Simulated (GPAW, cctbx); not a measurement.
# Bonding in KZnI3 as X-rays see it

Aim: compute the bonding part of the density of KZnI3, find which reflections carry it, and see how it biases an ordinary refinement.

The cell comes from substitution in a known structure type and wasn't matched to any measured phase. All numbers below are calculated.

## Step 1: Relax the structure

The density hangs on the geometry, so cell and atoms are relaxed first, with the symmetry held. The cutoff is set higher than for the density because stress converges slowly with plane waves.

Settings: GPAW 26.7.0, PBE, 570 eV, 3×3×3 k-points, Fermi–Dirac width 0.05 eV, BFGS to 0.03 eV/Å.

```text
cell
1.0
     5.474000000    0.000000000    0.000000000
     0.000000000    5.474000000    0.000000000
     0.000000000    0.000000000    5.474000000
I Zn K
3 1 1
Direct
0.500000000 0.000000000 0.500000000
0.000000000 0.500000000 0.500000000
0.500000000 0.500000000 0.000000000
0.500000000 0.500000000 0.500000000
0.000000000 0.000000000 0.000000000
```

```console
$ OMP_NUM_THREADS=1 mpirun -n 4 gpaw python run.py > gpaw.log
```

```text
BFGS:    0      -10.502066        0.944306
BFGS:    1      -10.539217        0.883830
BFGS:    2      -10.799661        0.291190
BFGS:    3      -10.837436        0.049547
BFGS:    4      -10.838820        0.003814
cell  5.7573 5.7573 5.7573  90.00 90.00 90.00
volume 190.835 A^3, largest force 0.000 eV/A, largest stress 0.02 GPa
```

The cell moved far, while the k-mesh and basis were chosen for the start, so the final shape may be somewhat biased.

After 4 steps the volume has changed by +16.3 % and the energy by -0.337 eV; the largest stress left is 0.02 GPa. It took 26 s on 4 cores of Arm Neoverse V1 (shared host), peak memory 1 GiB.

Relaxed structure: Pm-3m (no. 221), a = 5.7573 Å, b = 5.7573 Å, c = 5.7573 Å, α = 90.00°, β = 90.00°, γ = 90.00°.

```
atom  mult.    x    y    z
  I1      3  1/2    0  1/2
 Zn1      1  1/2  1/2  1/2
  K1      1    0    0    0
```

## Step 2: The all-electron density

X-rays see the whole electron density, so the PAW density is rebuilt with its core regions. Subtracting spherical free atoms from the same code cancels the cores and leaves the deformation density Δρ, the part due to bonding.

Settings: PBE, 450 eV, 4×4×4 k-points, Fermi–Dirac width 0.05 eV; primitive cell of 5 atoms.

```console
$ OMP_NUM_THREADS=1 mpirun -n 4 gpaw python run.py > gpaw.log
```

```text
|iter:   1|       0s |  -11.339109 | -0.20 |       |
|iter:   2|       0s |  -11.237812 | -1.96 | -1.32 |
|iter:   3|       1s |  -10.819025 | -1.18 | -1.36 |
...
|iter:   8|       4s |  -10.803816c| -6.07 | -3.88 |
|iter:   9|       5s |  -10.803816c| -6.51 | -4.46c|
|iter:  10|       5s |  -10.803816c| -7.52c| -5.30c|
```

```text
grid (60, 60, 60)  electrons 208.000  moved by bonding 0.781 e
deformation density beyond 0.5 A of the nuclei: max 0.043, min -0.069 e/A^3
atom        x       y       z   Voronoi charge  moment
I 1    0.5000  0.0000  0.5000     -0.188       0.00
I 2    0.0000  0.5000  0.5000     -0.188       0.00
I 3    0.5000  0.5000  0.0000     -0.188       0.00
Zn4    0.5000  0.5000  0.5000      0.307       0.00
K 5    0.0000  0.0000  0.0000      0.256       0.00
mean inner potential of superposed free atoms 11.807 V
total magnetic moment 0.000 muB
```

Deformation density in a plane through the shortest contact of the I atom at the origin, in 0.01 e/Å³ (clipped at ±99); x from -1.6 to 4.5 Å, y from 2.4 down to -2.4 Å:

```text
  1   0   0   0   0   0   0   0   1   1  -2   0  -2   1   1   1
  0   0   0   0   0   0   0   0   0   0  -1  -2  -1   0   1   0
  0   0   0   1   1   1   0   0   0   1   2   3   2   1   0   0
  0   0   1   2   2   1   1   0   0   0   0   1   0   0   0   0
  0   1   0   1   2   1   0   1   0  -3  -6  -6  -6  -3   0   1
  1   2  -2  -1   .  -1  -1   2   1  -5  -4   .  -3  -6   0   2
  2   2  -3   .   .   .  -2   2   1  -5   .   .   .  -6   1   3
  1   2  -2  -1   .  -1  -1   2   1  -5  -4   .  -3  -6   0   2
  0   1   0   1   2   1   0   1   0  -3  -6  -6  -6  -3   0   1
  0   0   1   2   2   1   1   0   0   0   0   1   0   0   0   0
  0   0   0   1   1   1   0   0   0   1   2   3   2   1   0   0
  0   0   0   0   0   0   0   0   0   0  -1  -2  -1   0   1   0
  1   0   0   0   0   0   0   0   1   1  -2   0  -2   1   1   1
```

Atoms in or within 0.15 Å of the plane: I (0.0, 0.0), Zn (2.9, 0.0) Å. Dots mark points within about 0.45 Å of a nucleus; large values next to them are atomic features.

I gains most (-0.19 e) and Zn loses most (+0.31 e); I is the most electronegative element, but the order of the others doesn't follow electronegativity. Such charges fall far short of formal ones, since overlapping free atoms already put density on their neighbours. Along the shortest contact from the I atom at the map's origin, I–Zn at 2.88 Å, Δρ is +0.03 e/Å³ at the midpoint: little piles up between the atoms. Point values carry grid noise of about 0.01 e/Å³. The run needed 10 iterations, 11 s.

## Step 3: Structure factors

The Fourier components of Δρ, added to those of the free atoms, give the static X-ray structure factors; the Mott–Bethe relation turns them into the Fourier components V of the potential that fast electrons feel.

```text
static structure factors of the conventional cell: F in electrons, V (Mott-Bethe) in volts
   h  k  l      d  |F| table  |F| free   |F| DFT   change   |V| free  |V| DFT  change %
   0  1  0  5.7573    61.225    61.227    61.196   -0.031     2.208    2.232      1.1
   0  1  1  4.0710     4.424     4.416     4.768    0.352     0.166    0.306     84.6
   1  1  1  3.3240   126.157   126.243   126.563    0.320     5.774    5.689     -1.5
   0  2  0  2.8787   171.990   172.039   171.996   -0.043     7.157    7.166      0.1
   0  2  1  2.5747    53.302    53.261    53.175   -0.087     1.710    1.724      0.8
   1  2  1  2.3504     4.373     4.488     4.423   -0.065     0.065    0.056    -13.4
   0  2  2  2.0355   153.755   153.712   153.575   -0.137     5.402    5.416      0.3
   1  2  2  1.9191    48.874    48.748    48.680   -0.068     1.349    1.355      0.4
   0  3  0  1.9191    48.874    48.748    48.604   -0.144     1.349    1.362      0.9
   0  3  1  1.8206     4.757     4.901     4.884   -0.017     0.072    0.070     -1.9
   1  3  1  1.7359   101.966   102.148   102.052   -0.095     3.319    3.325      0.2
   2  2  2  1.6620   141.556   141.443   141.369   -0.074     4.416    4.421      0.1
   0  3  2  1.5968    45.626    45.476    45.459   -0.017     1.134    1.135      0.1
   1  3  2  1.5387     5.170     5.275     5.253   -0.022     0.072    0.071     -1.7
```

The largest X-ray change is +0.35 e on 011, 8.0 % of |F|. For electrons V goes as (Z − F)/g², so a change of F counts against Z − F, which is small at low angle and wherever the atoms' terms cancel: |V| of 011 moves by +84.6 % (0.17 to 0.31 V) against +8.0 % in |F|. The tabulated Hartree–Fock atoms differ from the free DFT atoms by up to 0.18 e, so the choice of reference atom matters too.

## Step 4: How cheap can the run be?

Cutoff and k-mesh: one is changed at a time, to find what the result needs.

| run | ΔF 011 (e) | ΔF 111 (e) | ΔF 030 (e) | q(I) (e) | moved (e) | time |
| --- | --- | --- | --- | --- | --- | --- |
| 450 eV 4×4×4 | +0.352 | +0.320 | -0.144 | -0.188 | 0.781 | 11 s |
| 250 eV 4×4×4 | +0.359 | +0.315 | -0.144 | -0.187 | 0.770 | 6.9 s |
| 350 eV 4×4×4 | +0.353 | +0.319 | -0.144 | -0.188 | 0.772 | 8.1 s |
| 750 eV 4×4×4 | +0.352 | +0.319 | -0.144 | -0.188 | 0.781 | 20 s |
| 450 eV 2×2×2 | +0.305 | +0.287 | -0.113 | -0.171 | 0.719 | 8 s |
| 450 eV 2×2×2 | +0.305 | +0.287 | -0.113 | -0.171 | 0.719 | 8.1 s |

Within 0.01 e of the base on all three: 250 eV 4×4×4, 350 eV 4×4×4 and 750 eV 4×4×4. The largest error, 0.047 e, comes with 450 eV 2×2×2. Times are from shared hosts.

## Step 5: What a spherical-atom refinement makes of it

Routine crystallography fits spherical atoms. To see the bias, intensities are simulated from tabulated atoms plus the DFT change ΔF, so that bonding alone can misfit (8732 reflections of the full sphere, merged to the counts below, to 0.45 Å, 1 % proportional noise plus counting noise, assumed isotropic U as listed, Δρ smeared by the mean U) and refined with cctbx over different ranges.

```
                    range  data      R1  GooF  U I1 (true 0.0076)  U Zn1 (true 0.0094)  U K1 (true 0.011)  largest shift (Å)  Δρ max, min (e/Å³)
                 all data   268  0.0027  1.03              0.0076               0.0094             0.0110             0.0000         0.15, -0.19
 low resolution, d > 0.84    54  0.0023  1.14              0.0075               0.0093             0.0112             0.0000         0.06, -0.06
     high order, d < 0.75   196  0.0030  0.99              0.0076               0.0094             0.0110             0.0000         0.15, -0.14
occupancies free, d > 0.7    86  0.0024  1.07              0.0076               0.0094             0.0112             0.0000         0.08, -0.11
```

With all data GooF is 1.03, so at this noise the bonding hardly shows; the top residual peak, near noise level, lies 1.17 Å from I and 1.71 Å from Zn. No U is off by more than 3 s.u. at low resolution. Symmetry fixes every coordinate, so the shifts are zero by construction. With I1 held at 1 and the scale free, the other occupancies refine to Zn1 1.001(0.001) and K1 1.002(0.003), within three s.u. of full.

## Step 6: Answer

Bonding moves 0.78 e in the primitive cell of KZnI3 and changes the structure factors of the conventional cell in the table above by at most 0.35 e (011, 8.0 %). The shortest bond, I–Zn, has Δρ = +0.03 e/Å³ at its midpoint. Within 0.01 e of the base on all three: 250 eV 4×4×4, 350 eV 4×4×4 and 750 eV 4×4×4. The largest error, 0.047 e, comes with 450 eV 2×2×2. With all data GooF is 1.03, so at this noise the bonding hardly shows. Limits: static density, frozen cores, no spin–orbit coupling.

[Outputs are excerpts: Python notices, other lines and further rows are left out; steps that failed or that the build refused (PBEsol, TPSS) are not shown.]

[Logs are printed without paths, hosts, clocks, repeated set-up lines and the standing remarks that a program may print on its own settings, such as how far it seeks lower states.]
